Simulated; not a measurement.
## Changed inputs in constrained RPA: TiTl2F6 (started from the K2PtCl6 type) (Fm-3m)

Wanted: the sensitivity and cost of U and J for TiTl2F6 (started from the K2PtCl6 type) (Fm-3m).

Program: an electronic-structure code. Level of theory: constrained RPA on LDA, plane waves, PAW. Results are calculated unless marked as measured.

The structure was built from a prototype and need not be the compound's stable phase.

**1. The structure**

Symmetry: Fm-3m, No. 225, cubic system. Conventional cell: a = 8.279 Å, b = 8.279 Å, c = 8.279 Å, α = 90.00°, β = 90.00°, γ = 90.00°. Nearest to Tl lie 12 F at 2.93 Å. Nearest to Ti lie 6 F at 1.86 Å. Nearest to F lie 1 Ti at 1.86 Å. Farther neighbours and most contacts between anions are not listed.

As a file:

```cif
data_structure
_symmetry_space_group_name_H-M 'P 1'
_symmetry_Int_Tables_number 1
_cell_length_a 5.8544
_cell_length_b 5.8544
_cell_length_c 5.8544
_cell_angle_alpha 60.000
_cell_angle_beta 60.000
_cell_angle_gamma 60.000
_cell_volume 141.88
loop_
_atom_site_label
_atom_site_type_symbol
_atom_site_fract_x
_atom_site_fract_y
_atom_site_fract_z
_atom_site_occupancy
Tl1 Tl 0.25000 0.25000 0.25000 1
Tl2 Tl 0.75000 0.75000 0.75000 1
Ti3 Ti 0.00000 0.00000 0.00000 1
F4 F 0.22417 0.22417 0.77583 1
F5 F 0.77583 0.77583 0.22417 1
F6 F 0.22417 0.77583 0.22417 1
F7 F 0.77583 0.22417 0.77583 1
F8 F 0.77583 0.22417 0.22417 1
F9 F 0.22417 0.77583 0.77583 1
```

The structure was relaxed with LDA. The structure type comes from a generator and need not be one that this composition takes. The structure was generated from a model, not taken from a measurement. The runs that relaxed it are not among those shown. The program's search for lower electronic states was switched off, so nothing shows that the state found is the lowest. Spin-orbit coupling is left out unless a step names it. The default PAW set here is soft_2. Its files were made with PBE.

**2. Base: Ti t2g, bands c1 to c3, 4×4×4 mesh, medium accuracy**

Constrained RPA screens the interaction with every transition except those inside the target bands, which a later many-body model would treat itself.

Input file input.yaml:

```yaml
crystal:
  lattice:
    - [4.13965404, 0.0, 4.13965404]
    - [4.13965404, 4.13965404, 0.0]
    - [0.0, 4.13965404, 4.13965404]
  atoms:
    - { symbol: Tl, position: [0.25, 0.25, 0.25] }
    - { symbol: Tl, position: [0.75, 0.75, 0.75] }
    - { symbol: Ti, position: [0.0, 0.0, 0.0] }
    - { symbol: F, position: [0.2241743463, 0.2241743463, 0.7758256537] }
    - { symbol: F, position: [0.7758256537, 0.7758256537, 0.2241743463] }
    - { symbol: F, position: [0.2241743463, 0.7758256537, 0.2241743463] }
    - { symbol: F, position: [0.7758256537, 0.2241743463, 0.7758256537] }
    - { symbol: F, position: [0.7758256537, 0.2241743463, 0.2241743463] }
    - { symbol: F, position: [0.2241743463, 0.7758256537, 0.7758256537] }
kpoints:
  mp_grid: { grid: [8, 8, 8] }
hamiltonian:
  xc: lda
scf:
  occupations: { method: gaussian, width: 0.08 }
  n_extra_bands: 19
  max_iter: 150
  lower_state_search: "off"
output:
  crpa:
    kmesh: [4, 4, 4]
    target_bands: [c1, c3]
    projections: [{ species: Ti, l: d, shell: 3, orbitals: [dxz, dyz, dxy] }]
  local_orbitals:
    kmesh: [8, 8, 8]
    orbitals: [{ species: Ti, l: d, shell: 3, orbitals: [dxz, dyz, dxy] }]
    window: { bands: [c1, c3] }
    seedname: lo
```

On the command line:

```sh
> dft run input.yaml --threads 4 --pin off --max-ram 14745MiB --backend cpu --events-out ev --progress --plain --runs-dir out
```

Numbers of over 12 decimals in the logs are rounded to 6 here.

The program printed:

```text
scf.n_extra_bands = 19 over 40 filled bands (N_el = 80.0): the run solves 59 bands
Engine: dft, aarch64-unknown-linux-gnu
Pseudopotentials: kind: paw
Pseudopotential: Tl, paw, valence charge 13, recommended cutoff 420 eV (normal), Tl.paw
Pseudopotential: Ti, paw, valence charge 12, recommended cutoff 420 eV (normal), Ti.paw
Pseudopotential: F, paw, valence charge 7, recommended cutoff 420 eV (normal), F.paw
Functional definition: SPW92
  exchange = slater_x
  correlation = pw_c
Crystal: 9 atoms, lattice volume = 141.880 Å³
Basis set: ecut = 420 eV, 2733 PW (Γ)
Bands: 59, of which v1, the nominal top of the filled ones, is band 40 counted from 1 (39 counted from 0)
Symmetry: 48 space group operations
Space group: Fm-3m (ITA 225), of the structure as read, at distance tolerance 5.2e-5 Å
k-points: 29 of 512
Non-local potential: Tl, projectors of the file, l = 0: 2, l = 1: 2, l = 2: 2, l = 3: 1
Non-local potential: Ti, projectors of the file, l = 0: 3, l = 1: 2, l = 2: 3, l = 3: 1
Non-local potential: F, projectors of the file, l = 0: 2, l = 1: 2, l = 2: 1
PAW form: soft (Blöchl's): semilocal exchange-correlation on the pseudo side does not see the compensation charge
PAW frozen core: Tl, regenerated for the run's functional, and the local potential with it (the file was generated under x = pbe(κ = 0.804, μ = 0.219515), c = pbe(β = 0.066725))
PAW frozen core: Ti, regenerated for the run's functional, and the local potential with it (the file was generated under x = pbe(κ = 0.804, μ = 0.219515), c = pbe(β = 0.066725))
PAW frozen core: F, regenerated for the run's functional, and the local potential with it (the file was generated under x = pbe(κ = 0.804, μ = 0.219515), c = pbe(β = 0.066725))
PAW one-centre angular grid: Tl, 590 points (default); XC on 64 Gauss nodes
PAW one-centre angular grid: Ti, 590 points (default); XC on 64 Gauss nodes
PAW one-centre angular grid: F, 110 points (default); XC on 64 Gauss nodes
Initial density: superposition of atomic densities (neutral atoms: chi_scale 0, normalization atom), corrected by the library's trained network
Initial wavefunctions: pseudopotential atomic-orbital guess
Functional: x = slater, c = lda
SCF iter   1: F=—  HF=-29513.650151 eV  |F-HF|=—  |Δ(HF+E_count)|=         —  Δρ=1.92e-2  dr2=4.04e-1  ethr=1.77e-3  ⟨swp⟩=5.4  Hψ=7124  notcnv=0  defer=161
preconditioner: auto → Resta (q_TF=auto, 2.480 Å⁻¹)  ε∞=3.6  [insulator: Δε(μ)=3.455 eV  Ē_g=16.559 eV  σ=0.080 eV  W_gap=1.00  n_scr=26 (ndim 8)  ℏωp=26.5 eV  f_vac=0.094  D(μ)=0.00/eV (n_scr^D=0)  ε∞_Penn≈3.6]
SCF iter   2: F=—  HF=-29513.559421 eV  |F-HF|=—  |Δ(HF+E_count)|=   9.07e-2  Δρ=8.59e-3  dr2=7.93e-2  ethr=5.05e-4  ⟨swp⟩=2.0  Hψ=2678  notcnv=0  defer=373
[...]
SCF iter   7: F=—  HF=-29513.540310 eV  |F-HF|=—  |Δ(HF+E_count)|=   2.10e-7  Δρ=7.55e-6  dr2=1.48e-7  ethr=3.44e-9  ⟨swp⟩=2.1  Hψ=1943  notcnv=0  defer=373
SCF iter   8: F=-29513.540310 eV  HF=-29513.540310 eV  |F-HF|=2.91e-9  |Δ(HF+E_count)|=   9.73e-8  Δρ=2.23e-6  dr2=5.44e-9  ethr=1.25e-10  ⟨swp⟩=10.4  Hψ=6983  notcnv=0
SCF 1 converged in 8 iterations: F = -29513.540310 eV  dr2 = 5.44e-9
[...]
NSCF: frozen V_eff on 32 k-points
NSCF: frozen V_eff on 8 k-points
[...]
cRPA screening: q 1/64
cRPA screening: q 2/64
cRPA screening: q 10/64 (q-point 3)
cRPA screening: q 14/64 (q-point 6)
cRPA screening: q 20/64 (q-point 7)
cRPA screening: q 44/64 (q-point 8)
cRPA screening: q 56/64 (q-point 11)
cRPA screening: q 59/64 (q-point 28)
SCF converged after 8 iterations
Free energy (F): -29513.540310 eV
Harris-Foulkes:  -29513.540310 eV  (|F-HF|=2.91e-9)
Internal energy: -29513.540310 eV  (E = F + TS)
E sigma→0 (E₀):  -29513.540310 eV
Fermi energy:    5.552535 eV
--- Per-component energies (eV) ---
  E_band       = -527.530463
  E_kinetic    = 2164.075587
  E_local      = -7081.872044  (includes V_loc(G=0)·N_el)
  E_nonlocal   = 1103.728429
  E_hartree    = 2704.614671
  E_xc         = -1023.176583
  E_vxc        = -1013.862603  (∫ρ·V_xc dr)
  E_paw        = -21850.725898  (= ΣΔE_a)
  E_vpaw       = -1108.839854  (= ΣTr[D̂ρ^β])
  E_aug_tail   = 0.012164  (compensation charges beyond the density's cutoff)
  E_ewald      = -5530.918974
  E_core_change = 0.722339  (= ΣΔE_core)
  E_smearing   = -0.000000  (= −TS)
  E_closure    = -0.000000  (closes the sum)
  Σ components = -29513.540310   (vs F -29513.540310, Δ=0.00e0)
--- Band table (eV; the first three rows and the last of 29) ---
  k-point 0: bands = [... 36 lower, 2.1166, 2.1166, 2.1166, 2.3388, 7.3244, 7.3244, 7.3244, 10.5527, ... 15 higher]
  k-point 1: bands = [... 36 lower, 2.0993, 2.0993, 2.1014, 2.4870, 7.3385, 7.3450, 7.3450, 10.5222, ... 15 higher]
  k-point 2: bands = [... 36 lower, 2.0517, 2.0619, 2.4719, 2.8901, 7.3794, 7.3957, 7.3957, 10.2568, ... 15 higher]
  k-point 28: bands = [... 36 lower, 2.0045, 2.0045, 3.6325, 3.6325, 7.5137, 7.5137, 7.5566, 8.8129, ... 15 higher]
--- cRPA (band scheme, projected local orbitals): target bands 41..43 (1-based), 3 Wannier function(s), 4×4×4 mesh, 86 bands' worth read of 91 solved, ecut_chi 136.0 eV, v(q+G=0) probe_charge, pair densities all_electron ---
  bands read: the sum over 86 bands ends inside a degenerate multiplet in 13 slots, whose members it reads at an even weight; the widest, k=0: bands 85 to 87 (counted from 1) at 2/3 each
  χ-basis size per q: N_G = 492..531
  window electrons = 0.0000, filled by tetrahedron_uncorrected; constrained ε̄⁻¹(q = 0, 0) head = 0.328774; min gauge Gram eig = 0.7737
  Kanamori averages over each shell's own Wannier functions (sites counted from 0, functions from 1):
    Site 2, 3D, 3 of 5 d orbitals (Wannier functions 1, 2, 3; wannier90's mr 2, 3, 5):
      screened: U = 5.3020 eV, U' = 4.3715 eV, J = 0.4463 eV
      screened, to within: U = 1.2e-2 eV, U' = 1.2e-2 eV, J = 7.6e-4 eV
      bare: V = 16.5224 eV, V' = 15.2838 eV, J = 0.5877 eV
  Hermiticity witness max|P − P†| over intra, direct and exchange elements: 1.60e-14 eV (screened), 1.70e-25 eV (bare)
  Reality witness max|Im| over intra, direct and exchange elements: 1.93e-20 eV (screened), 6.57e-20 eV (bare)
```

Run time: 94 s. Hardware: 4 threads of Arm Neoverse V1, shared host; peak memory 1.1 GiB.

Reading the cycles: dr2 is the Hartree energy of the density residual (eV), the measure of convergence; HF is the Harris–Foulkes estimate of the energy, which meets the free energy F at convergence.

This step gave:

* U: 5.302 eV
* U prime (inter-orbital): 4.371 eV
* J: 0.4463 eV
* bare V: 16.52 eV
* bare J: 0.5877 eV
* stated bound on U: 0.01159 eV
* U over bare V: 0.3209
* electrons in the window: 0
* head of the constrained inverse dielectric matrix: 0.3288
* least eigenvalue of the projection's overlap: 0.7737
* target functions: 3
* bands in the sums: 86
* r.m.s. miss of the model bands: 1.95e-5 eV
* width of the target bands: 0.2324 eV
* weight of the projected orbitals in the window: 0.8031

On the Ti t2g shell, screening brings the on-site interaction from 16.5 eV down to U = 5.30 eV.

**3. Changed: 2×2×2 mesh**

Changes to input.yaml since step 2:

```diff
@@ -26,9 +26,4 @@
   crpa:
-    kmesh: [4, 4, 4]
+    kmesh: [2, 2, 2]
     target_bands: [c1, c3]
     projections: [{ species: Ti, l: d, shell: 3, orbitals: [dxz, dyz, dxy] }]
-  local_orbitals:
-    kmesh: [8, 8, 8]
-    orbitals: [{ species: Ti, l: d, shell: 3, orbitals: [dxz, dyz, dxy] }]
-    window: { bands: [c1, c3] }
-    seedname: lo
```

The program printed:

```text
[...]
Crystal: 9 atoms, lattice volume = 141.880 Å³
Basis set: ecut = 420 eV, 2733 PW (Γ)
Bands: 59, of which v1, the nominal top of the filled ones, is band 40 counted from 1 (39 counted from 0)
Symmetry: 48 space group operations
[...]
k-points: 29 of 512
[...]
SCF iter   1: F=—  HF=-29513.650151 eV  |F-HF|=—  |Δ(HF+E_count)|=         —  Δρ=1.92e-2  dr2=4.04e-1  ethr=1.77e-3  ⟨swp⟩=5.4  Hψ=7124  notcnv=0  defer=161
[...]
SCF iter   8: F=-29513.540310 eV  HF=-29513.540310 eV  |F-HF|=2.91e-9  |Δ(HF+E_count)|=   9.73e-8  Δρ=2.23e-6  dr2=5.44e-9  ethr=1.25e-10  ⟨swp⟩=10.4  Hψ=6983  notcnv=0
SCF 1 converged in 8 iterations: F = -29513.540310 eV  dr2 = 5.44e-9
[...]
NSCF: frozen V_eff on 3 k-points
[...]
cRPA screening: q 1/8
cRPA screening: q 2/8
cRPA screening: q 6/8 (q-point 4)
SCF converged after 8 iterations
Free energy (F): -29513.540310 eV
[...]
Internal energy: -29513.540310 eV  (E = F + TS)
E sigma→0 (E₀):  -29513.540310 eV
Fermi energy:    5.552535 eV
[...]
--- Band table (eV; the first three rows and the last of 29) ---
  k-point 0: bands = [... 36 lower, 2.1166, 2.1166, 2.1166, 2.3388, 7.3244, 7.3244, 7.3244, 10.5527, ... 15 higher]
  k-point 1: bands = [... 36 lower, 2.0993, 2.0993, 2.1014, 2.4870, 7.3385, 7.3450, 7.3450, 10.5222, ... 15 higher]
  k-point 2: bands = [... 36 lower, 2.0517, 2.0619, 2.4719, 2.8901, 7.3794, 7.3957, 7.3957, 10.2568, ... 15 higher]
  k-point 28: bands = [... 36 lower, 2.0045, 2.0045, 3.6325, 3.6325, 7.5137, 7.5137, 7.5566, 8.8129, ... 15 higher]
[...]
χ-basis size per q: N_G = 492..531
[...]
Site 2, 3D, 3 of 5 d orbitals (Wannier functions 1, 2, 3; wannier90's mr 2, 3, 5):
      screened: U = 5.2726 eV, U' = 4.3416 eV, J = 0.4461 eV
      screened, to within: U = 1.2e-2 eV, U' = 1.2e-2 eV, J = 7.8e-4 eV
      bare: V = 16.6026 eV, V' = 15.3626 eV, J = 0.5877 eV
[...]
```

Wall time 15 s (4 threads); peak memory 0.84 GiB.

Numbers from this step:

```
U                                                 : 5.273 eV
U prime (inter-orbital)                           : 4.342 eV
J                                                 : 0.4461 eV
bare V                                            : 16.60 eV
bare J                                            : 0.5877 eV
stated bound on U                                 : 0.01178 eV
U over bare V                                     : 0.3176
electrons in the window                           : 0
head of the constrained inverse dielectric matrix : 0.3105
least eigenvalue of the projection's overlap      : 0.7737
target functions                                  : 3
bands in the sums                                 : 86
width of the target bands                         : 0.2324 eV
weight of the projected orbitals in the window    : 0.8031
```

On the Ti t2g shell, screening brings the on-site interaction from 16.6 eV down to U = 5.27 eV.

**4. Changed: accuracy high**

Changes to input.yaml since step 3:

```diff
@@ -26,4 +26,5 @@
   crpa:
-    kmesh: [2, 2, 2]
+    kmesh: [4, 4, 4]
     target_bands: [c1, c3]
     projections: [{ species: Ti, l: d, shell: 3, orbitals: [dxz, dyz, dxy] }]
+    accuracy: high
```

The program printed:

```text
[...]
Crystal: 9 atoms, lattice volume = 141.880 Å³
Basis set: ecut = 420 eV, 2733 PW (Γ)
Bands: 59, of which v1, the nominal top of the filled ones, is band 40 counted from 1 (39 counted from 0)
Symmetry: 48 space group operations
[...]
k-points: 29 of 512
[...]
k-point 28: bands = [... 36 lower, 2.0045, 2.0045, 3.6325, 3.6325, 7.5137, 7.5137, 7.5566, 8.8129, ... 15 higher]
[...]
χ-basis size per q: N_G = 492..531
[...]
Site 2, 3D, 3 of 5 d orbitals (Wannier functions 1, 2, 3; wannier90's mr 2, 3, 5):
      screened: U = 5.3029 eV, U' = 4.3724 eV, J = 0.4464 eV
      screened, to within: U = 6.4e-4 eV, U' = 6.4e-4 eV, J = 5.8e-5 eV
      bare: V = 16.5224 eV, V' = 15.2838 eV, J = 0.5877 eV
[...]
[key lines of the parts left out:]
SCF converged after 8 iterations
Free energy (F): -29513.540310 eV
Fermi energy:    5.552535 eV
```

It took 2.6 min on 4 threads; peak memory 1.2 GiB.

Numbers from this step:

| Item | Value |
| --- | --- |
| U | 5.303 eV |
| U prime (inter-orbital) | 4.372 eV |
| J | 0.4464 eV |
| bare V | 16.52 eV |
| bare J | 0.5877 eV |
| stated bound on U | 6.30e-4 eV |
| U over bare V | 0.3210 |
| electrons in the window | 0 |
| head of the constrained inverse dielectric matrix | 0.3287 |
| least eigenvalue of the projection's overlap | 0.7737 |
| target functions | 3 |
| bands in the sums | 86 |
| width of the target bands | 0.2324 eV |
| weight of the projected orbitals in the window | 0.8031 |

On the Ti t2g shell, screening brings the on-site interaction from 16.5 eV down to U = 5.30 eV.

**5. Changed: accuracy low**

Changes to input.yaml since step 4:

```diff
@@ -29,2 +29,2 @@
     projections: [{ species: Ti, l: d, shell: 3, orbitals: [dxz, dyz, dxy] }]
-    accuracy: high
+    accuracy: low
```

The program printed:

```text
[...]
Crystal: 9 atoms, lattice volume = 141.880 Å³
Basis set: ecut = 420 eV, 2733 PW (Γ)
Bands: 59, of which v1, the nominal top of the filled ones, is band 40 counted from 1 (39 counted from 0)
Symmetry: 48 space group operations
[...]
k-points: 29 of 512
[...]
k-point 28: bands = [... 36 lower, 2.0045, 2.0045, 3.6325, 3.6325, 7.5137, 7.5137, 7.5566, 8.8129, ... 15 higher]
[...]
χ-basis size per q: N_G = 492..531
[...]
Site 2, 3D, 3 of 5 d orbitals (Wannier functions 1, 2, 3; wannier90's mr 2, 3, 5):
      screened: U = 5.2712 eV, U' = 4.3448 eV, J = 0.4446 eV
      screened, to within: U = 1.4e-1 eV, U' = 1.4e-1 eV, J = 9.4e-3 eV
      bare: V = 16.5224 eV, V' = 15.2838 eV, J = 0.5877 eV
[...]
[key lines of the parts left out:]
SCF converged after 8 iterations
Free energy (F): -29513.540310 eV
Fermi energy:    5.552535 eV
```

It took 54 s on 4 threads; peak memory 1 GiB; 3.4 min of CPU time.

This step gave:

```
U                                                 : 5.271 eV
U prime (inter-orbital)                           : 4.345 eV
J                                                 : 0.4446 eV
bare V                                            : 16.52 eV
bare J                                            : 0.5877 eV
stated bound on U                                 : 0.1328 eV
U over bare V                                     : 0.3190
electrons in the window                           : 0
head of the constrained inverse dielectric matrix : 0.3287
least eigenvalue of the projection's overlap      : 0.7737
target functions                                  : 3
bands in the sums                                 : 86
width of the target bands                         : 0.2324 eV
weight of the projected orbitals in the window    : 0.8031
```

On the Ti t2g shell, screening brings the on-site interaction from 16.5 eV down to U = 5.27 eV.

(Part 1 of 2 ends here.)

[Paths, hosts, dates, memory and timing lines, banners, echoed tables and standing remarks are left out of the program output.]

[Logs are printed without paths, hosts, clocks, repeated set-up lines and the standing remarks that a program may print on its own settings, such as how far it seeks lower states.]

[Runs of the session that timed out or met a known fault of the program may be left out.]

[Hosts, paths, dates, database ids (printed as entryN), source tags and the programs' standing remarks are cut or masked in the printed files.]
